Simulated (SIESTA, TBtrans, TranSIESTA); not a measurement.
# H2 in line between two Sn chains: electron transport, part 2 of 3

Aim: how much does the transmission of H2 in line between two Sn chains hang on the level of theory, and what does each level cost? The current runs along the third cell vector; the first and last atoms are layers of the leads.

SIESTA 5.4.2, TranSIESTA 5.4.2 and TBtrans 5.4.2; PBE, numerical atomic orbitals (DZP), PseudoDojo norm-conserving files converted to PSML; other levels are named step by step (the session's first sound run).

So far. Step 2 (Bulk run of the lead): SIESTA lists orbital radii in bohr. The longest on the lead's atoms, 7.45 bohr, is 3.94 Å, so two such orbitals overlap up to 7.88 Å; the nearest atoms of layers two apart are 11.00 Å apart. The projectors of the pseudopotentials let the Hamiltonian reach a little farther than the overlap. Step 3 (Self-consistent junction, 0 V, case PBE, DZP): The open region is not held to a fixed charge; it ends 0.0086 electron over neutrality, which is small.

**4. Transmission at zero bias, case PBE, DZP**

This step: PBE, numerical atomic orbitals (DZP), PseudoDojo norm-conserving files converted to PSML; open system by non-equilibrium Green functions (TBtrans 5.4.2).

T(E) comes from the Green function of the saved Hamiltonian with both leads attached, energy by energy.

Input file TBT.fdf:

```
TS.Voltage 0 eV
%block TBT.k
  1 0 0 0.0
  0 1 0 0.0
  0 0 1 0.0
%endblock TBT.k
%block TBT.Contour.line
  from -2.0125 eV to 2.0125 eV
  delta 0.025 eV
  method mid-rule
%endblock TBT.Contour.line
TBT.T.Bulk true
TBT.DOS.Gf true
TBT.T.Eig 3
TBT.Elecs.Eta 0.0001 eV
TBT.DOS.A true
TBT.Current.Orb true
%include DEV.fdf
```

The run is started by

```
OMP_NUM_THREADS=1 mpirun -n 2 tbtrans TBT.fdf > dzp.tbt0.out
```

What it wrote:

```text
[set-up: chosen lines alone; mixer, timer, moment and ruler lines and repeats of a warning are left out throughout]
                           *  WELCOME TO TBtrans  *
reinit: Reading from file TBT.fdf
reinit: System Label: DEV
tbt: Number of transport k-points = 1
tbt: Electronic temperature (reference)             =  300.0000 K
tbt: No applied bias
tbt:           >> Electrodes <<
tbt: >> Left
tbt:   Chemical shift                               =    0.000000 eV
tbt:   Electronic temperature                       =  300.000000 K
tbt:   Electrode self-energy imaginary Eta          =  0.1000E-03 eV
tbt: >> Right
tbt:   Chemical shift                               =    0.000000 eV
tbt:   Electronic temperature                       =  300.000000 K
tbt:   Electrode self-energy imaginary Eta          =  0.1000E-03 eV
ts:              >> TBtrans contour <<
 Left principal cell is perfect!
 Right principal cell is perfect!
Region (6): [A]-device
  [ 4 -- 9 ]
  [ 1 -- 3 ]
  [ 4 -- 5 ]
  [ 10 -- 12 ]
  [ 8 -- 9 ]
Region (3): [TRI] device region
tbt: [memory] sum of electrode and sparse: 794.477 kB
tbt: Estimated file size of DEV.TBT.nc: 3.652 MB
[...]
Currents (ensure entire Fermi function window):
Left -> Right, V [V] / I [A]:  0.00000     V /  0.00000     A
Left -> Right, V [V] / P [W]:  0.00000     V /  0.00000     W
```

It took 2.3 s on 2 MPI ranks of Arm Neoverse V1, shared host; peak memory 0.21 GiB.

This step gave:

```yaml
transmission_at_the_fermi_level: 1.875
open_channels_of_the_lead: 2.999
conductance: 1.873 G₀
thermopower: 1.489 μV/K
```

One spin. Transmission against energy, zero at the Fermi level:

energy (eV), transmission and a bar from the least value:
```
   -2.000       1.00 
   -1.900       1.00 
   -1.800       1.00 
   -1.700       1.00 
   -1.600       1.00 
   -1.500       1.00 
   -1.400       1.00 
   -1.300       1.00 
   -1.200       1.00 
   -1.100       1.00 
   -1.000       1.00 
   -0.900       1.00 
   -0.800       1.00 
   -0.700       1.13 ####
   -0.600       1.32 ###########
   -0.500       1.55 ##################
   -0.400       1.74 ########################
   -0.300       1.86 ############################
   -0.200       1.91 ##############################
   -0.150       1.91 ##############################
   -0.100       1.91 ##############################
    0.000       1.88 #############################
    0.100       1.83 ###########################
    0.200       1.78 ##########################
    0.300       1.73 ########################
    0.400       1.68 #######################
    0.500       1.64 #####################
    0.600       1.61 ####################
    0.700       1.58 ###################
    0.800       1.56 ##################
    0.900       1.54 ##################
    1.000       1.52 #################
    1.100       1.51 #################
    1.200       1.50 #################
    1.300       1.49 ################
    1.400       1.49 ################
    1.500       1.49 ################
    1.600       1.48 ################
    1.700       1.48 ################
    1.800       1.48 ################
    1.900       1.48 ################
    2.000       1.48 ################
```

Mulliken DOS an atom, one spin over height of the atomic layer and energy from the Fermi level.

Ten even steps from '0' (0.02 states/eV) to '9' (1.22 states/eV), each cell a mean:
```
420024
420024
330033
330033
230032
240042
140041
150051
150051
160061
270072
480084
690096
990099
970079
210012
000000
000000
000000
000000
000000
000000
```
Columns: height of the atomic layer (Å) from 9.62 to 19.2 (not evenly spaced); rows upwards: energy from the Fermi level (eV) from -2 to 2.

One spin. Open channels of the lead against energy, zero at the Fermi level:

| energy (eV) | open channels of the lead |
| --- | --- |
| -2.000 | 1.000 |
| -1.800 | 1.000 |
| -1.600 | 1.000 |
| -1.400 | 1.000 |
| -1.200 | 1.000 |
| -1.000 | 1.000 |
| -0.800 | 2.99 |
| -0.600 | 3.00 |
| -0.400 | 3.00 |
| -0.200 | 3.00 |
| 0.000 | 3.00 |
| 0.200 | 3.00 |
| 0.400 | 3.00 |
| 0.600 | 3.00 |
| 0.800 | 3.00 |
| 1.000 | 3.00 |
| 1.200 | 3.00 |
| 1.400 | 3.00 |
| 1.600 | 3.00 |
| 1.800 | 3.00 |
| 2.000 | 3.00 |

One spin; device region. The density of states, device by energy, zero at the Fermi level; read off at these points:

| energy (eV) | density of states, device (states/eV) |
| --- | --- |
| -2.0 | 0.348 |
| -1.9 | 0.345 |
| -1.8 | 0.342 |
| -1.7 | 0.340 |
| -1.6 | 0.338 |
| -1.5 | 0.335 |
| -1.4 | 0.333 |
| -1.3 | 0.331 |
| -1.2 | 0.330 |
| -1.1 | 0.328 |
| -1.0 | 0.326 |
| -0.9 | 0.325 |
| -0.8 | 1.17 |
| -0.7 | 3.74 |
| -0.6 | 4.76 |
| -0.5 | 5.00 |
| -0.4 | 4.74 |
| -0.3 | 4.26 |
| -0.2 | 3.76 |
| -0.1 | 3.29 |
| 0.0 | 2.88 |
| 0.1 | 2.54 |
| 0.2 | 2.27 |
| 0.3 | 2.05 |
| 0.4 | 1.89 |
| 0.5 | 1.77 |
| 0.6 | 1.69 |
| 0.7 | 1.64 |
| 0.8 | 1.61 |
| 0.9 | 1.61 |
| 1.0 | 1.62 |
| 1.1 | 1.64 |
| 1.2 | 1.67 |
| 1.3 | 1.71 |
| 1.4 | 1.76 |
| 1.5 | 1.80 |
| 1.6 | 1.85 |
| 1.7 | 1.89 |
| 1.8 | 1.94 |
| 1.9 | 1.97 |
| 2.0 | 2.01 |

The eigenchannel transmission by energy, zero at the Fermi level:

| energy (eV) | channel 1 | channel 2 | channel 3 |
| --- | --- | --- | --- |
| -2.000 | 0.995 | 3.4e-11 | 7.3e-13 |
| -1.900 | 0.997 | 3.4e-11 | 7.1e-13 |
| -1.800 | 0.998 | 3.4e-11 | 6.8e-13 |
| -1.700 | 0.999 | 3.4e-11 | 6.4e-13 |
| -1.600 | 1.000 | 3.3e-11 | 6.0e-13 |
| -1.500 | 1.000 | 3.3e-11 | 5.4e-13 |
| -1.400 | 1.000 | 3.3e-11 | 4.9e-13 |
| -1.300 | 1.000 | 3.3e-11 | 4.3e-13 |
| -1.200 | 1.000 | 3.2e-11 | 5.6e-13 |
| -1.100 | 1.000 | 3.2e-11 | 2.8e-12 |
| -1.000 | 1.000 | 3.2e-11 | 1.7e-11 |
| -0.900 | 0.999 | 2.1e-10 | 2.1e-10 |
| -0.800 | 0.999 | 0.00252 | 0.00252 |
| -0.700 | 0.999 | 0.0631 | 0.0631 |
| -0.600 | 0.999 | 0.163 | 0.163 |
| -0.500 | 0.998 | 0.277 | 0.277 |
| -0.400 | 0.998 | 0.372 | 0.372 |
| -0.300 | 0.998 | 0.430 | 0.430 |
| -0.200 | 0.998 | 0.454 | 0.454 |
| -0.100 | 0.997 | 0.454 | 0.454 |
| 0.000 | 0.997 | 0.439 | 0.439 |
| 0.100 | 0.997 | 0.416 | 0.416 |
| 0.200 | 0.997 | 0.391 | 0.391 |
| 0.300 | 0.996 | 0.366 | 0.366 |
| 0.400 | 0.996 | 0.344 | 0.344 |
| 0.500 | 0.996 | 0.323 | 0.323 |
| 0.600 | 0.996 | 0.306 | 0.306 |
| 0.700 | 0.996 | 0.292 | 0.292 |
| 0.800 | 0.996 | 0.280 | 0.280 |
| 0.900 | 0.995 | 0.270 | 0.270 |
| 1.000 | 0.995 | 0.263 | 0.263 |
| 1.100 | 0.995 | 0.257 | 0.257 |
| 1.200 | 0.995 | 0.252 | 0.252 |
| 1.300 | 0.995 | 0.249 | 0.249 |
| 1.400 | 0.995 | 0.247 | 0.247 |
| 1.500 | 0.995 | 0.245 | 0.245 |
| 1.600 | 0.995 | 0.244 | 0.244 |
| 1.700 | 0.995 | 0.243 | 0.243 |
| 1.800 | 0.995 | 0.243 | 0.243 |
| 1.900 | 0.995 | 0.242 | 0.242 |
| 2.000 | 0.996 | 0.241 | 0.241 |

The conductance is 1.87 G0. The largest eigenchannels at the Fermi level pass 1.00, 0.44 and 0.44. By hand: With G0 = 2e²/h = 77.48 µS, G = 1.87 × 77.48 µS = 145 µS, a resistance of 6.89 kΩ. Mott's formula S = −(π²k²T/3e) d ln T/dE has the factor 7.33 µV/K × eV at 300 K; T(−0.05 eV) = 1.893 and T(+0.05 eV) = 1.854 give a slope of -0.211 per eV and S ≈ 1.55 µV/K, against 1.49 from the full integral. The shot noise follows from the channels: F = ΣT(1 − T)/ΣT = 0.495 / 1.88 = 0.26.

**5. The junction at zero bias, case periodic cell**

This step: PBE, numerical atomic orbitals (DZP), PseudoDojo norm-conserving files converted to PSML; periodic run of the junction (SIESTA 5.4.2).

Changed here: periodic cell. A periodic run needs no contour and no self-energies in its cycle; at zero bias it agrees with the open one where the leads screen well.

Input file DEV.fdf:

```
SystemLabel DEV
NumberOfAtoms 12
NumberOfSpecies 2
%block ChemicalSpeciesLabel
  1 50 Sn
  2 1 H
%endblock ChemicalSpeciesLabel
LatticeConstant 1.0 Ang
%block LatticeVectors
  9.000000 0.000000 0.000000
  0.000000 9.000000 0.000000
  0.000000 0.000000 28.826800
%endblock LatticeVectors
AtomicCoordinatesFormat Ang
%block AtomicCoordinatesAndAtomicSpecies
  4.500000 4.500000 1.375000 1
  4.500000 4.500000 4.125000 1
  4.500000 4.500000 6.875000 1
  4.500000 4.500000 9.625000 1
  4.500000 4.500000 12.375000 1
  4.500000 4.500000 13.988400 2
  4.500000 4.500000 14.838400 2
  4.500000 4.500000 16.451800 1
  4.500000 4.500000 19.201800 1
  4.500000 4.500000 21.951800 1
  4.500000 4.500000 24.701800 1
  4.500000 4.500000 27.451800 1
%endblock AtomicCoordinatesAndAtomicSpecies
XC.Functional GGA
XC.Authors PBE
PAO.BasisSize DZP
PAO.EnergyShift 0.01 Ry
PAO.SplitNorm 0.15
Mesh.Cutoff 250 Ry
ElectronicTemperature 300 K
Spin non-polarized
MaxSCFIterations 200
SCF.MustConverge true
SCF.DM.Tolerance 0.0001
SCF.H.Tolerance 0.001 eV
SCF.Mixer.Method Pulay
SCF.Mixer.Weight 0.1
SCF.Mixer.History 10
WriteMullikenPop 1
%block kgrid.MonkhorstPack
  1 0 0 0.0
  0 1 0 0.0
  0 0 6 0.0
%endblock kgrid.MonkhorstPack
%block TS.Elecs
  Left
  Right
%endblock TS.Elecs
%block TS.Elec.Left
  HS ELEC.TSHS
  chemical-potential Left
  semi-inf-direction -A3
  electrode-position 1
  bulk true
  Eta 0.0001 eV
  Out-of-core true
  tbt.Out-of-core false
%endblock TS.Elec.Left
%block TS.Elec.Right
  HS ELEC.TSHS
  chemical-potential Right
  semi-inf-direction +A3
  electrode-position end -1
  bulk true
  Eta 0.0001 eV
  Out-of-core true
  tbt.Out-of-core false
%endblock TS.Elec.Right
%block TS.ChemPots
  Left
  Right
%endblock TS.ChemPots
%block TS.ChemPot.Left
  mu V/2
  contour.eq
    begin
      C-Left
      T-Left
    end
%endblock TS.ChemPot.Left
%block TS.Contour.C-Left
  part circle
  from -50.0 eV + V/2 to -10 kT + V/2
  points 25
  method g-legendre
%endblock TS.Contour.C-Left
%block TS.Contour.T-Left
  part tail
  from prev to inf
  points 10
  method g-fermi
%endblock TS.Contour.T-Left
%block TS.ChemPot.Right
  mu -V/2
  contour.eq
    begin
      C-Right
      T-Right
    end
%endblock TS.ChemPot.Right
%block TS.Contour.C-Right
  part circle
  from -50.0 eV - V/2 to -10 kT - V/2
  points 25
  method g-legendre
%endblock TS.Contour.C-Right
%block TS.Contour.T-Right
  part tail
  from prev to inf
  points 10
  method g-fermi
%endblock TS.Contour.T-Right
TS.Elecs.Neglect.Principal true
TS.Contours.Eq.Pole 2.5 eV
%block TS.Contours.nEq
  neq
%endblock TS.Contours.nEq
%block TS.Contour.nEq.neq
  part line
  from -|V|/2 - 5 kT to |V|/2 + 5 kT
  delta 0.02 eV
  method mid-rule
%endblock TS.Contour.nEq.neq
SaveElectrostaticPotential true
DM.UseSaveDM true
SolutionMethod diagon
TS.HS.Save true
```

The run is started by

```
OMP_NUM_THREADS=1 mpirun -n 2 siesta DEV.fdf > periodic.scf0.out
```

What it wrote:

```text
[...]
initatomlists: Number of atoms, orbitals, and projectors:     12   190   190
siesta: k-grid: Number of k-points = 4
Attempting to read DM from file... Failed...
InitMesh: MESH = 90 x 90 x 288 = 2332800
[...]
iscf     Eharris(eV)        E_KS(eV)     FreeEng(eV)     dDmax    Ef(eV) dHmax(eV)
[...]
scf:   11   -21447.166983   -21447.167473   -21447.192864  0.004128 -4.037685  0.036452
   scf:   12   -21447.167580   -21447.167577   -21447.193020  0.001149 -4.037591  0.011880
   scf:   13   -21447.167576   -21447.167579   -21447.193029  0.000199 -4.037551  0.003805
   scf:   14   -21447.167570   -21447.167575   -21447.193031  0.000088 -4.037520  0.000454
[...]
SCF Convergence by DM+H criterion
max |DM_out - DM_in|         :     0.0000878270
max |H_out - H_in|      (eV) :     0.0004543667
SCF cycle converged after 14 iterations
siesta:         Total =  -21447.167575
siesta:         Fermi =      -4.037520
dhscf: Vacuum level (max, mean) =    0.145632    0.061412 eV
Job completed
```

Run time: 23 s. Hardware: 2 MPI ranks; peak memory 0.71 GiB.

Counted from each run's Fermi level, the end layer's on-site energies lie 0.012 eV from those of the bulk electrode, a small step on average. The largest force on an atom between the electrode layers is 4.6 eV/Å, so this geometry lies far from its minimum at this level.

**6. T(E) at 0 V, case periodic cell**

This step: PBE, numerical atomic orbitals (DZP), PseudoDojo norm-conserving files converted to PSML; Hamiltonian of the periodic cell between leads' self-energies (TBtrans 5.4.2).

Changes to TBT.fdf since step 4:

```diff
@@ -1,2 +1,3 @@
 TS.Voltage 0 eV
+TBT.HS DEV.TSHS
 %block TBT.k
```

The run is started by

```
OMP_NUM_THREADS=1 mpirun -n 2 tbtrans TBT.fdf > periodic.tbt0.out
```

What it wrote:

```text
[set-up: chosen lines alone; mixer, timer, moment and ruler lines and repeats of a warning are left out throughout]
                           *  WELCOME TO TBtrans  *
reinit: Reading from file TBT.fdf
reinit: System Label: DEV
tbt: Number of transport k-points = 1
tbt: Electronic temperature (reference)             =  300.0000 K
tbt: No applied bias
tbt:           >> Electrodes <<
tbt: >> Left
tbt:   Chemical shift                               =    0.000000 eV
tbt:   Electronic temperature                       =  300.000000 K
[...]
tbt:   Chemical shift                               =    0.000000 eV
tbt:   Electronic temperature                       =  300.000000 K
tbt:   Electrode self-energy imaginary Eta          =  0.1000E-03 eV
ts:              >> TBtrans contour <<
 Left principal cell is perfect!
 Right principal cell is perfect!
Region (6): [A]-device
  [ 4 -- 9 ]
  [ 1 -- 3 ]
  [ 4 -- 5 ]
  [ 10 -- 12 ]
  [ 8 -- 9 ]
Region (3): [TRI] device region
tbt: [memory] sum of electrode and sparse: 794.477 kB
tbt: Estimated file size of DEV.TBT.nc: 3.652 MB
[...]
Currents (ensure entire Fermi function window):
Left -> Right, V [V] / I [A]:  0.00000     V /  0.00000     A
Left -> Right, V [V] / P [W]:  0.00000     V /  0.00000     W
```

The job ended after 2.3 s (2 MPI ranks; peak memory 0.22 GiB).

One spin. The transmission by energy, zero at the Fermi level:

| energy (eV) | transmission |
| --- | --- |
| -2.000 | 0.997 |
| -1.800 | 0.999 |
| -1.600 | 1.000 |
| -1.400 | 1.000 |
| -1.200 | 1.000 |
| -1.000 | 0.999 |
| -0.800 | 1.00 |
| -0.600 | 1.30 |
| -0.400 | 1.68 |
| -0.200 | 1.87 |
| -0.100 | 1.89 |
| 0.000 | 1.88 |
| 0.200 | 1.80 |
| 0.400 | 1.71 |
| 0.600 | 1.63 |
| 0.800 | 1.57 |
| 1.000 | 1.53 |
| 1.200 | 1.51 |
| 1.400 | 1.49 |
| 1.600 | 1.48 |
| 1.800 | 1.48 |
| 2.000 | 1.48 |

The conductance is 1.88 G0, within 0.5 % of that of the case PBE, DZP. The largest eigenchannels at the Fermi level pass 1.00, 0.44 and 0.44. By hand: Mott's formula S = −(π²k²T/3e) d ln T/dE has the factor 7.33 µV/K × eV at 300 K; T(−0.05 eV) = 1.889 and T(+0.05 eV) = 1.864 give a slope of -0.133 per eV and S ≈ 0.977 µV/K, against 0.924 from the full integral.

**7. Self-consistent junction, 0 V, case basis TZP**

This step: PBE, numerical atomic orbitals (TZP), PseudoDojo norm-conserving files converted to PSML; open system by non-equilibrium Green functions (TranSIESTA 5.4.2).

Changed here: basis TZP. A smaller basis is cheaper as a rule and a larger one more complete; the conductance shows what that is worth. The electrode was run again at this level first.

Changes to DEV.fdf since step 5:

```diff
@@ -30,3 +30,3 @@
 XC.Authors PBE
-PAO.BasisSize DZP
+PAO.BasisSize TZP
 PAO.EnergyShift 0.01 Ry
@@ -38,4 +38,6 @@
 SCF.MustConverge true
-SCF.DM.Tolerance 0.0001
-SCF.H.Tolerance 0.001 eV
+SCF.DM.Tolerance 0.002
+SCF.H.Tolerance 0.03 eV
+TS.SCF.DM.Tolerance 0.0001
+TS.SCF.H.Tolerance 2.205e-04 Ry
 SCF.Mixer.Method Pulay
@@ -130,3 +132,5 @@
 DM.UseSaveDM true
-SolutionMethod diagon
-TS.HS.Save true
+SolutionMethod transiesta
+TS.Voltage 0 eV
+TS.SCF.dQ.Converge false
+TS.Contours.nEq.Eta 0.005 eV
```

The run is started by

```
OMP_NUM_THREADS=1 mpirun -n 2 siesta DEV.fdf > tzp.scf0.out
```

What it wrote:

```text
[...]
initatomlists: Number of atoms, orbitals, and projectors:     12   232   190
siesta: k-grid: Number of k-points = 4
ts: Voltage                                         =    0.0000 Volts
Attempting to read DM, EDM from TSDE file... Failed...
Attempting to read DM from file... Failed...
InitMesh: MESH = 90 x 90 x 288 = 2332800
[...]
iscf     Eharris(eV)        E_KS(eV)     FreeEng(eV)     dDmax    Ef(eV) dHmax(eV)
[...]
ts-scf:   10   -25471.661138   -25471.585882   -25471.585882  0.001499 -4.119955  0.004862
[...]
ts-q:    56.970    40.970     1.029    40.970     1.029  0.930E-02
ts-scf:   13   -25471.578847   -25471.577714   -25471.577714  0.000021 -4.119955  0.000080
[...]
SCF Convergence by DM+H criterion
max |DM_out - DM_in|         :     0.0000209056
max |H_out - H_in|      (eV) :     0.0000803169
     Q(TS) - Q(dev)          :     0.0093040032
SCF cycle converged after 13 iterations
Total charge                  [Q]  :    142.00930
Excess charge                [dQ]  :  9.30400E-03
siesta:         Total =  -21447.819962
siesta:         Fermi =      -4.119955
dhscf: Vacuum level (max, mean) =    0.051194   -0.041750 eV
Job completed
```

The job ended after 39 s (2 MPI ranks; peak memory 0.76 GiB).

The open region is not held to a fixed charge; it ends 0.0093 electron over neutrality, which is small. The largest force on an atom between the electrode layers and over 3 Å from them is 4.5 eV/Å, so this geometry lies far from its minimum at this level.

**8. Transmission at zero bias, case basis TZP**

This step: PBE, numerical atomic orbitals (TZP), PseudoDojo norm-conserving files converted to PSML; open system by non-equilibrium Green functions (TBtrans 5.4.2).

Changes to TBT.fdf since step 6:

```diff
@@ -1,3 +1,2 @@
 TS.Voltage 0 eV
-TBT.HS DEV.TSHS
 %block TBT.k
```

The run is started by

```
OMP_NUM_THREADS=1 mpirun -n 2 tbtrans TBT.fdf > tzp.tbt0.out
```

What it wrote:

```text
[set-up: chosen lines alone; mixer, timer, moment and ruler lines and repeats of a warning are left out throughout]
                           *  WELCOME TO TBtrans  *
reinit: Reading from file TBT.fdf
reinit: System Label: DEV
tbt: Number of transport k-points = 1
tbt: Electronic temperature (reference)             =  300.0000 K
tbt: No applied bias
tbt:           >> Electrodes <<
tbt: >> Left
tbt:   Chemical shift                               =    0.000000 eV
tbt:   Electronic temperature                       =  300.000000 K
[...]
tbt:   Chemical shift                               =    0.000000 eV
tbt:   Electronic temperature                       =  300.000000 K
tbt:   Electrode self-energy imaginary Eta          =  0.1000E-03 eV
ts:              >> TBtrans contour <<
 Left principal cell is perfect!
 Right principal cell is perfect!
Region (6): [A]-device
  [ 4 -- 9 ]
  [ 1 -- 3 ]
  [ 4 -- 5 ]
  [ 10 -- 12 ]
  [ 8 -- 9 ]
Region (3): [TRI] device region
tbt: [memory] sum of electrode and sparse: 1.160 MB
tbt: Estimated file size of DEV.TBT.nc: 5.422 MB
[...]
Currents (ensure entire Fermi function window):
Left -> Right, V [V] / I [A]:  0.00000     V /  0.00000     A
Left -> Right, V [V] / P [W]:  0.00000     V /  0.00000     W
```

It took 3.6 s on 2 MPI ranks; peak memory 0.22 GiB.

One spin. The transmission by energy, zero at the Fermi level:

| energy (eV) | transmission |
| --- | --- |
| -2.000 | 0.995 |
| -1.900 | 0.997 |
| -1.800 | 0.998 |
| -1.700 | 0.999 |
| -1.600 | 0.999 |
| -1.500 | 1.000 |
| -1.400 | 1.000 |
| -1.300 | 1.000 |
| -1.200 | 1.000 |
| -1.100 | 1.000 |
| -1.000 | 1.000 |
| -0.900 | 0.999 |
| -0.800 | 1.00 |
| -0.700 | 1.13 |
| -0.600 | 1.33 |
| -0.500 | 1.56 |
| -0.400 | 1.74 |
| -0.300 | 1.86 |
| -0.200 | 1.91 |
| -0.150 | 1.91 |
| -0.100 | 1.91 |
| 0.000 | 1.88 |
| 0.100 | 1.83 |
| 0.200 | 1.78 |
| 0.300 | 1.73 |
| 0.400 | 1.69 |
| 0.500 | 1.64 |
| 0.600 | 1.61 |
| 0.700 | 1.58 |
| 0.800 | 1.56 |
| 0.900 | 1.54 |
| 1.000 | 1.52 |
| 1.100 | 1.51 |
| 1.200 | 1.50 |
| 1.300 | 1.49 |
| 1.400 | 1.49 |
| 1.500 | 1.49 |
| 1.600 | 1.48 |
| 1.700 | 1.48 |
| 1.800 | 1.48 |
| 1.900 | 1.48 |
| 2.000 | 1.48 |

The conductance is 1.88 G0, within 0.5 % of that of the case PBE, DZP. The largest eigenchannels at the Fermi level pass 1.00, 0.44 and 0.44.

(Part 2 of 3 ends here.)

[Logs are printed without paths, hosts, clocks, repeated set-up lines and the standing remarks that a program may print on its own settings, such as how far it seeks lower states.]

[Hosts, paths, dates, database ids (printed as entryN), source tags and the programs' standing remarks are cut or masked in the printed files.]

[The hand estimate by Mott's formula is printed only where it lies within 25 % of the full integral.]
